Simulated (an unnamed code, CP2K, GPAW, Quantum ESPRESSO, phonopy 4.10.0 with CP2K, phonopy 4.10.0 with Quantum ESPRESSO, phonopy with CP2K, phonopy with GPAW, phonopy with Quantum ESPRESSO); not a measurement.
# SnCl2 (P-3m1): frozen phonons in the unit cell, part 3 of 3

Aim: the zone-centre modes of SnCl2 (P-3m1) from the forces on displaced atoms, in more than one program.

unnamed code; DFT LDA, scalar-relativistic, plane waves, PAW (first level; the others are named where they enter).

So far, highest optical zone-centre mode (no LO-TO term) (cm⁻¹): step 6 (linear response in the unnamed code, LDA) 212; step 9 (force constants by phonopy, GPAW LDA (own cell)) 211.

### Step 12. Forces on displaced atoms, Quantum ESPRESSO LDA (own cell)

Level of this step: DFT LDA, scalar-relativistic, plane waves, PseudoDojo norm-conserving pseudopotentials (Quantum ESPRESSO).

In this tall cell the chosen directions point almost along c, so the in-plane shifts are only some thousandths of an Å and the in-plane and shear modes carry more noise.

forces.py

```python
import os
import numpy as np
from ase.io import read, write
from ase.calculators.espresso import Espresso, EspressoProfile
from glob import glob

def calculator(label):
    return Espresso(profile=EspressoProfile(command='mpirun -n 2 pw.x -nk 2', pseudo_dir=os.path.abspath('pseudo')), directory=label,
                    pseudopotentials={'Sn': 'Sn.upf', 'Cl': 'Cl.upf'}, kpts=(6, 6, 1),
                    input_data=dict(ecutwfc=64.0, ecutrho=256.0, occupations='smearing', smearing='gaussian', degauss=0.002, conv_thr=1e-10,
                                    mixing_beta=0.7, electron_maxstep=200, tprnfor=True, tstress=False))

forces = []
for name in sorted(glob('POSCAR-*')):
    atoms = read(name, format='vasp')
    atoms.calc = calculator(name.replace('POSCAR', 'disp'))
    forces.append(atoms.get_forces())
    print(name, 'energy', round(atoms.get_potential_energy(), 6), 'eV  largest force', round(float(abs(forces[-1]).max()), 5), 'eV/A', flush=True)
np.save('forces.npy', np.array(forces))
```

POSCAR

```
Sn Cl
 1.0000000000000000
     4.1344534143396823    0.0000000000000000    0.0000000000000000
    -2.0672267071698407    3.5805416875814724    0.0000000000000000
     0.0000000000000000    0.0000000000000000   29.1999999999999957
 Sn  Cl 
   1   2
Direct
  0.0000000000000000  0.0000000000000000  0.3424658000000001
  0.3333333333333334  0.6666666666666667  0.3935148500000001
  0.6666666666666666  0.3333333333333334  0.2914167500000000
```

displace.py

```python
import phonopy
from phonopy.interface.calculator import read_crystal_structure, write_supercells_with_displacements

cell, info = read_crystal_structure('POSCAR', interface_mode='vasp')
ph = phonopy.Phonopy(cell, supercell_matrix=[1, 1, 1], primitive_matrix='P')
ph.generate_displacements(distance=0.01)
write_supercells_with_displacements('vasp', ph.supercell, ph.supercells_with_displacements)
ph.save('phonopy_disp.yaml')
print(len(ph.supercells_with_displacements), 'displaced supercells of', len(ph.supercell), 'atoms')
```

Run with:

```sh
$ python displace.py
$ python forces.py
```

The program printed:

```text
POSCAR-001 energy -3033.372568 eV  largest force 0.07188 eV/A
POSCAR-002 energy -3033.372723 eV  largest force 0.03935 eV/A
POSCAR-003 energy -3033.372744 eV  largest force 0.03716 eV/A
```

The largest force components lie between 0.037 and 0.072 eV/Å.

### Step 13. From forces to phonons, Quantum ESPRESSO LDA (own cell)

phonons.py

```python
import numpy as np
import phonopy

ph = phonopy.load('phonopy_disp.yaml', produce_fc=False, is_nac=False)
f = np.load('forces.npy')
ph.forces = f - f.mean(axis=1, keepdims=True)
ph.produce_force_constants()
ph.symmetrize_force_constants()
ph.run_qpoints([[0, 0, 0]])
print('THz', np.round(ph.qpoints.frequencies[0], 3))
ph.set_irreps([0, 0, 0], degeneracy_tolerance=0.05)
ph.show_irreps()
```

Run with:

```sh
$ python phonons.py
```

The program printed:

```text
THz [-0.     0.     0.     2.245  2.245  4.595  4.595  5.315  6.322]

-------------------------------
  Irreducible representations
-------------------------------
q-point: [0. 0. 0.]
Point group: -3m
Point group at q-point: -3m

Original rotation matrices:

     1         2         3         4         5         6
 --------  --------  --------  --------  --------  --------
  1  0  0  -1  0  0   0 -1  0   0  1  0  -1  1  0   1 -1  0
  0  1  0   0 -1  0   1 -1  0  -1  1  0  -1  0  0   1  0  0
  0  0  1   0  0 -1   0  0  1   0  0 -1   0  0  1   0  0 -1

     7         8         9        10        11        12
 --------  --------  --------  --------  --------  --------
  0  1  0   0 -1  0   1 -1  0  -1  1  0  -1  0  0   1  0  0
  1  0  0  -1  0  0   0 -1  0   0  1  0  -1  1  0   1 -1  0
  0  0 -1   0  0  1   0  0 -1   0  0  1   0  0 -1   0  0  1

Transformation matrix:

 1.000  0.000  0.000
 0.000  1.000  0.000
 0.000  0.000  1.000

Rotation matrices after transformation matrix:

     E         i        C3        S6        C3        S6
 --------  --------  --------  --------  --------  --------
  1  0  0  -1  0  0   0 -1  0   0  1  0  -1  1  0   1 -1  0
  0  1  0   0 -1  0   1 -1  0  -1  1  0  -1  0  0   1  0  0
  0  0  1   0  0 -1   0  0  1   0  0 -1   0  0  1   0  0 -1

    C2'       sgd       C2'       sgd       C2'       sgd
 --------  --------  --------  --------  --------  --------
  0  1  0   0 -1  0   1 -1  0  -1  1  0  -1  0  0   1  0  0
  1  0  0  -1  0  0   0 -1  0   0  1  0  -1  1  0   1 -1  0
  0  0 -1   0  0  1   0  0 -1   0  0  1   0  0 -1   0  0  1

Character table:

  1 (  -0.000): Not found. Try adjusting tolerance value in IRREPS.
    ( 3,   0.0) ( 3, 180.0) ( 0,   0.0) ( 0,   0.0) ( 0,   0.0) ( 0,   0.0)
    ( 1, 180.0) ( 1,   0.0) ( 1, 180.0) ( 1,   0.0) ( 1, 180.0) ( 1,   0.0)

  4 (   2.245): Eu
    ( 2,   0.0) ( 2, 180.0) ( 1, 180.0) ( 1,   0.0) ( 1, 180.0) ( 1,   0.0)
    ( 0,   0.0) ( 0,   0.0) ( 0,   0.0) ( 0,   0.0) ( 0,   0.0) ( 0,   0.0)

  6 (   4.595): Eg
    ( 2,   0.0) ( 2,   0.0) ( 1, 180.0) ( 1, 180.0) ( 1, 180.0) ( 1, 180.0)
    ( 0,   0.0) ( 0,   0.0) ( 0,   0.0) ( 0,   0.0) ( 0,   0.0) ( 0,   0.0)

  8 (   5.315): A1g
    ( 1,   0.0) ( 1,   0.0) ( 1,   0.0) ( 1,   0.0) ( 1,   0.0) ( 1,   0.0)
    ( 1,   0.0) ( 1,   0.0) ( 1,   0.0) ( 1,   0.0) ( 1,   0.0) ( 1,   0.0)

  9 (   6.322): A2u
    ( 1,   0.0) ( 1, 180.0) ( 1,   0.0) ( 1, 180.0) ( 1,   0.0) ( 1, 180.0)
    ( 1, 180.0) ( 1,   0.0) ( 1, 180.0) ( 1,   0.0) ( 1, 180.0) ( 1,   0.0)
```

Worked out from the results:

* highest optical zone-centre mode (no LO-TO term): 210.9 cm⁻¹
* lowest optical zone-centre mode: 74.87 cm⁻¹

No LO-TO term; unit eigenvectors of the mass-weighted matrix. The modes at Γ (shares of kinetic energy by element, %):

| mode | frequency (cm⁻¹) | Sn % | Cl % |
| --- | --- | --- | --- |
| 1 | 0.0 | 63 | 37 |
| 2 | 0.0 | 63 | 37 |
| 3 | 0.0 | 63 | 37 |
| 4 | 74.9 | 37 | 63 |
| 5 | 74.9 | 37 | 63 |
| 6 | 153.3 | 0 | 100 |
| 7 | 153.3 | 0 | 100 |
| 8 | 177.3 | 0 | 100 |
| 9 | 210.9 | 37 | 63 |

Displacements in mode 4 (74.9 cm⁻¹), the largest set to 1:
```
Sn1  0.37  0.60  0.00
Cl2 -0.62 -1.00  0.00
Cl3 -0.62 -1.00  0.00
```

Displacements in mode 9 (210.9 cm⁻¹), the largest set to 1:
```
Sn1  0.00  0.00  0.60
Cl2  0.00  0.00 -1.00
Cl3  0.00  0.00 -1.00
```

The highest optical mode goes from 211.9 cm⁻¹ in the first level to 210.9 cm⁻¹, in a cell 0.1 % smaller.

### Step 14. Side by side: unnamed-code LDA and Quantum ESPRESSO LDA PseudoDojo 64 (own cell)

Modes are paired by rank here, not by symmetry.

Worked out from the results:

| Item | Value |
| --- | --- |
| root-mean-square difference | 2.39 cm⁻¹ |
| largest difference | 4.05 cm⁻¹ |

Mode numbers are those of the first run; the acoustic modes at Γ are left out. Frequencies side by side, by row:

| q (reciprocal lattice) | mode | unnamed-code LDA (cm⁻¹) | Quantum ESPRESSO LDA PseudoDojo 64 (own cell) (cm⁻¹) |
| --- | --- | --- | --- |
| 0 0 0 | 4 | 70.82 | 74.87 |
| 0 0 0 | 5 | 70.82 | 74.87 |
| 0 0 0 | 6 | 153 | 153.3 |
| 0 0 0 | 7 | 153 | 153.3 |
| 0 0 0 | 8 | 176.9 | 177.3 |
| 0 0 0 | 9 | 211.9 | 210.9 |

The largest difference on the solved modes is 4.0 cm⁻¹, 1.9 % of the first level's highest frequency, between 71 and 75 cm⁻¹ as paired by rank.

### Step 15. Atoms to rest in the given cell, CP2K LDA DZVP-MOLOPT-SR-GTH

The cell is kept, and the atoms are brought to rest at this level, so that the force constants belong to its own geometry. Gaussian orbitals (DZVP-MOLOPT-SR-GTH) carry the states and a plane-wave grid the density; both limit the forces.

This step: DFT LDA, Gaussian and plane waves, DZVP-MOLOPT-SR-GTH basis, GTH pseudopotentials (CP2K 2026.2).

relax.py

```python
import os
import numpy as np
from ase.io import read, write
from ase.units import Rydberg
from ase.calculators.cp2k import CP2K
from ase.constraints import FixSymmetry
from ase.optimize import BFGS

INP = '''&FORCE_EVAL
 &DFT
  &XC
   &XC_FUNCTIONAL PADE
   &END
  &END
  &MGRID
   REL_CUTOFF 60
  &END
  &QS
   EPS_DEFAULT 1E-12
  &END
  &KPOINTS
   SCHEME MONKHORST-PACK 6 6 1
   GAMMA_CENTERED T
  &END
  &SCF
   EPS_SCF 2E-8
   SCF_GUESS ATOMIC
   ADDED_MOS 8
   &DIAGONALIZATION
   &END
   &MIXING
    METHOD BROYDEN_MIXING
    ALPHA 0.2
    NBUFFER 10
   &END
   &SMEAR
    METHOD FERMI_DIRAC
    ELECTRONIC_TEMPERATURE 300
   &END
  &END
 &END
&END'''

def calculator(label):
    return CP2K(command='mpirun -n 2 cp2k.psmp -s', label=label, xc=None, basis_set='DZVP-MOLOPT-SR-GTH', basis_set_file='BASIS_MOLOPT',
                potential_file='GTH_POTENTIALS', pseudo_potential='GTH-PADE', cutoff=800 * Rydberg, max_scf=200,
                stress_tensor=False, print_level='MEDIUM', inp=INP)

atoms = read('POSCAR')
atoms.set_constraint(FixSymmetry(atoms, symprec=1e-3))
atoms.calc = calculator('relax')
opt = BFGS(atoms, trajectory='relax.traj')
if not opt.run(fmax=0.002, steps=80):
    raise RuntimeError('relaxation not converged')
print('cell', atoms.cell.cellpar().round(4), 'volume per atom', round(atoms.get_volume() / len(atoms), 4))
```

POSCAR

```
Sn Cl
 1.0000000000000000
     4.1359134385575906    0.0000000000000000    0.0000000000000000
    -2.0679567192787953    3.5818061056443233    0.0000000000000000
     0.0000000000000000    0.0000000000000000   29.1999999999999993
 Sn  Cl 
   1   2
Direct
  0.0000000000000000  0.0000000000000000  0.3424657533999999
  0.3333333333333333  0.6666666666666666  0.3934220523788639
  0.6666666666666665  0.3333333333333333  0.2915094544211359
```

Run with:

```sh
$ python relax.py
```

The program printed:

```text
[clock times left out]
Step          Energy          fmax
BFGS:    0     -914.533397        0.065153
BFGS:    1     -914.533515        0.061233
BFGS:    2     -914.534408        0.000256
cell [  4.1359   4.1359  29.2     90.      90.     120.    ] volume per atom 144.19
```

Step by step:

| step | energy less that of the first step (eV) | largest force (eV/Å) |
| --- | --- | --- |
| 1 | 0.0000 | 0.0652 |
| 2 | -0.0001 | 0.0612 |
| 3 | -0.0010 | 0.0003 |

The atoms that moved most (Å):

| atom | dx | dy | dz | length |
| --- | --- | --- | --- | --- |
| Cl3 | 0.000 | 0.000 | -0.015 | 0.015 |
| Cl2 | 0.000 | 0.000 | 0.015 | 0.015 |

Final coordinates:

```cif
data_structure
_symmetry_space_group_name_H-M 'P 1'
_symmetry_Int_Tables_number 1
_cell_length_a 4.1359
_cell_length_b 4.1359
_cell_length_c 29.2000
_cell_angle_alpha 90.000
_cell_angle_beta 90.000
_cell_angle_gamma 120.000
_cell_volume 432.57
loop_
_atom_site_label
_atom_site_type_symbol
_atom_site_fract_x
_atom_site_fract_y
_atom_site_fract_z
_atom_site_occupancy
Sn1 Sn 0.00000 0.00000 0.34247 1
Cl2 Cl 0.33333 0.66667 0.39395 1
Cl3 Cl 0.66667 0.33333 0.29098 1
```

Numbers from this step:

* area per atom: 4.938 Å²

The free energy falls by 0.3 meV an atom, and the optimiser's largest gradient ends at 2.6e-4 eV/Å.

### Step 16. Displaced cells, CP2K LDA DZVP-MOLOPT-SR-GTH

In this tall cell the chosen directions point almost along c, so the in-plane shifts are only some thousandths of an Å and the in-plane and shear modes carry more noise.

forces.py

```python
import os
import numpy as np
from ase.io import read, write
from ase.units import Rydberg
from ase.calculators.cp2k import CP2K
from glob import glob

INP = '''&FORCE_EVAL
 &DFT
  &XC
   &XC_FUNCTIONAL PADE
   &END
  &END
  &MGRID
   REL_CUTOFF 60
  &END
  &QS
   EPS_DEFAULT 1E-12
  &END
  &KPOINTS
   SCHEME MONKHORST-PACK 6 6 1
   GAMMA_CENTERED T
  &END
  &SCF
   EPS_SCF 2E-8
   SCF_GUESS ATOMIC
   ADDED_MOS 8
   &DIAGONALIZATION
   &END
   &MIXING
    METHOD BROYDEN_MIXING
    ALPHA 0.2
    NBUFFER 10
   &END
   &SMEAR
    METHOD FERMI_DIRAC
    ELECTRONIC_TEMPERATURE 300
   &END
  &END
 &END
&END'''

def calculator(label):
    return CP2K(command='mpirun -n 2 cp2k.psmp -s', label=label, xc=None, basis_set='DZVP-MOLOPT-SR-GTH', basis_set_file='BASIS_MOLOPT',
                potential_file='GTH_POTENTIALS', pseudo_potential='GTH-PADE', cutoff=800 * Rydberg, max_scf=200,
                stress_tensor=False, print_level='MEDIUM', inp=INP)

forces = []
for name in sorted(glob('POSCAR-*')):
    atoms = read(name, format='vasp')
    atoms.calc = calculator(name.replace('POSCAR', 'disp'))
    forces.append(atoms.get_forces())
    print(name, 'energy', round(atoms.get_potential_energy(), 6), 'eV  largest force', round(float(abs(forces[-1]).max()), 5), 'eV/A', flush=True)
    atoms.calc.close()
np.save('forces.npy', np.array(forces))
```

POSCAR

```
Sn Cl
 1.0000000000000000
     4.1359134160200428    0.0000000000000000    0.0000000000000000
    -2.0679567080100214    3.5818060861262349    0.0000000000000000
     0.0000000000000000    0.0000000000000000   29.1999999999999957
 Sn  Cl 
   1   2
Direct
  0.0000000000000000  0.0000000000000000  0.3424658000000001
  0.3333333333333334  0.6666666666666667  0.3939519500000001
  0.6666666666666666  0.3333333333333334  0.2909796500000000
```

displace.py is that of step 12.

Run with:

```sh
$ python displace.py
$ python forces.py
```

The program printed:

```text
POSCAR-001 energy -914.534041 eV  largest force 0.07395 eV/A
POSCAR-002 energy -914.534215 eV  largest force 0.0389 eV/A
POSCAR-003 energy -914.53421 eV  largest force 0.03946 eV/A
```

Numbers from this step:

```
net force left over, by displaced cell : 1.00e-5, 1.00e-5, 0 eV/Å
```

The largest force components lie between 0.039 and 0.074 eV/Å.

### Step 17. Force constants by phonopy, CP2K LDA DZVP-MOLOPT-SR-GTH

phonons.py is that of step 13.

Run with:

```sh
$ python phonons.py
```

The program printed:

```text
THz [-0.     0.     0.     2.149  2.149  4.543  4.543  5.368  6.413]

-------------------------------
  Irreducible representations
-------------------------------
q-point: [0. 0. 0.]
Point group: -3m
Point group at q-point: -3m

Original rotation matrices:

     1         2         3         4         5         6
 --------  --------  --------  --------  --------  --------
  1  0  0  -1  0  0   0 -1  0   0  1  0  -1  1  0   1 -1  0
  0  1  0   0 -1  0   1 -1  0  -1  1  0  -1  0  0   1  0  0
  0  0  1   0  0 -1   0  0  1   0  0 -1   0  0  1   0  0 -1

     7         8         9        10        11        12
 --------  --------  --------  --------  --------  --------
[...]
Transformation matrix:

 1.000  0.000  0.000
 0.000  1.000  0.000
 0.000  0.000  1.000

Rotation matrices after transformation matrix:

     E         i        C3        S6        C3        S6
 --------  --------  --------  --------  --------  --------
[...]
C2'       sgd       C2'       sgd       C2'       sgd
 --------  --------  --------  --------  --------  --------
[...]
1  0  0  -1  0  0   0 -1  0   0  1  0  -1  1  0   1 -1  0
  0  0 -1   0  0  1   0  0 -1   0  0  1   0  0 -1   0  0  1

Character table:

  1 (  -0.000): Not found. Try adjusting tolerance value in IRREPS.
    ( 3,   0.0) ( 3, 180.0) ( 0,   0.0) ( 0,   0.0) ( 0,   0.0) ( 0,   0.0)
    ( 1, 180.0) ( 1,   0.0) ( 1, 180.0) ( 1,   0.0) ( 1, 180.0) ( 1,   0.0)

  4 (   2.149): Eu
    ( 2,   0.0) ( 2, 180.0) ( 1, 180.0) ( 1,   0.0) ( 1, 180.0) ( 1,   0.0)
[...]
6 (   4.543): Eg
[...]
8 (   5.368): A1g
[...]
9 (   6.413): A2u
    ( 1,   0.0) ( 1, 180.0) ( 1,   0.0) ( 1, 180.0) ( 1,   0.0) ( 1, 180.0)
    ( 1, 180.0) ( 1,   0.0) ( 1, 180.0) ( 1,   0.0) ( 1, 180.0) ( 1,   0.0)
```

Numbers from this step:

```
highest optical zone-centre mode (no LO-TO term) : 213.9 cm⁻¹
lowest optical zone-centre mode                  : 71.67 cm⁻¹
```

No LO-TO term; unit eigenvectors of the mass-weighted matrix. The modes at Γ (shares of kinetic energy by element, %):

| mode | frequency (cm⁻¹) | Sn % | Cl % |
| --- | --- | --- | --- |
| 1 | 0.0 | 63 | 37 |
| 2 | 0.0 | 63 | 37 |
| 3 | 0.0 | 63 | 37 |
| 4 | 71.7 | 37 | 63 |
| 5 | 71.7 | 37 | 63 |
| 6 | 151.5 | 0 | 100 |
| 7 | 151.5 | 0 | 100 |
| 8 | 179.0 | 0 | 100 |
| 9 | 213.9 | 37 | 63 |

The highest optical mode goes from 211.9 cm⁻¹ in the first level to 213.9 cm⁻¹ in the same cell.

### Step 18. Side by side: unnamed-code LDA and CP2K LDA DZVP-MOLOPT-SR-GTH 800

Modes are paired by rank here, not by symmetry.

Numbers from this step:

* root-mean-square difference: 1.55 cm⁻¹
* largest difference: 2.17 cm⁻¹

Mode numbers are those of the first run; the acoustic modes at Γ are left out. Frequencies side by side, by row:

| q (reciprocal lattice) | mode | unnamed-code LDA (cm⁻¹) | CP2K LDA DZVP-MOLOPT-SR-GTH 800 (cm⁻¹) |
| --- | --- | --- | --- |
| 0 0 0 | 4 | 70.82 | 71.67 |
| 0 0 0 | 5 | 70.82 | 71.67 |
| 0 0 0 | 6 | 153 | 151.5 |
| 0 0 0 | 7 | 153 | 151.5 |
| 0 0 0 | 8 | 176.9 | 179.1 |
| 0 0 0 | 9 | 211.9 | 213.9 |

The largest difference on the solved modes is 2.2 cm⁻¹, 1.0 % of the first level's highest frequency.

### Step 19. The ladder

Results are set side by side.

Optical modes at the zone centre, no LO-TO term. Levels:

| level | volume (Å³/atom) | highest (cm⁻¹) | median (cm⁻¹) | lowest optical (cm⁻¹) | imaginary modes | CPU time (s) |
| --- | --- | --- | --- | --- | --- | --- |
| unnamed-code LDA | 144.2 | 211.9 | 153 | 70.8 | 0 | 184.2 |
| GPAW LDA 500 (own cell) | 143.5 | 211 | 152.5 | 71 | 0 | – |
| Quantum ESPRESSO LDA PseudoDojo 64 (own cell) | 144.1 | 210.9 | 153.3 | 74.9 | 0 | – |
| CP2K LDA DZVP-MOLOPT-SR-GTH 800 | 144.2 | 213.9 | 151.5 | 71.7 | 0 | – |

The highest mode spans 210.9 to 213.9 cm⁻¹ over the rows.

### Step 20. Results

```
space group after relaxation                                                   : P-3m1
area per atom                                                                  : 4.94 Å²
gap on the k-mesh                                                              : 2.10 eV
highest and lowest optical mode, unnamed-code LDA                                    : 212 and 71 cm⁻¹
highest and lowest optical mode, GPAW LDA 500 (own cell)                       : 211 and 71 cm⁻¹
highest and lowest optical mode, Quantum ESPRESSO LDA PseudoDojo 64 (own cell) : 211 and 75 cm⁻¹
highest and lowest optical mode, CP2K LDA DZVP-MOLOPT-SR-GTH 800               : 214 and 72 cm⁻¹
highest optical zone-centre mode (no LO-TO term) (first level)                 : 211.9 cm⁻¹
```

What this shows: With unnamed-code LDA the optical modes of SnCl2 at the zone centre run from 71 to 212 cm⁻¹, so it is stable at Γ. In the first level's cell, CP2K LDA DZVP-MOLOPT-SR-GTH 800 misses unnamed-code LDA by 0.73 % of its highest frequency (root mean square). Each in its own relaxed cell, GPAW LDA 500 misses unnamed-code LDA by 0.23 %, and Quantum ESPRESSO LDA PseudoDojo 64, the farthest, misses it by 1.1 % of its highest frequency (root mean square). Of the further levels GPAW LDA 500 (own cell) and CP2K LDA DZVP-MOLOPT-SR-GTH 800 stand closest, 0.74 % apart by the same measure. Where modes are paired by rank, a crossing of modes can hide larger changes than these shares show. No row of the table has an imaginary mode at the zone centre; other wavevectors were not solved. These are harmonic frequencies at zero temperature: anharmonic shifts and linewidths and thermal expansion are left out. The sheet is repeated along c with vacuum between and no cut of the Coulomb interaction. The sheet was typed on a prototype.

[Host names and launcher messages were left out of these logs when they were recorded.]

[Logs are printed without paths, hosts, clocks, repeated set-up lines and the standing remarks that a program may print on its own settings, such as how far it seeks lower states.]

[Hosts, paths, dates, database ids (printed as entryN), source tags and the programs' standing remarks are cut or masked in the printed files.]

[This study's Quantum ESPRESSO runs used version 7.5.]
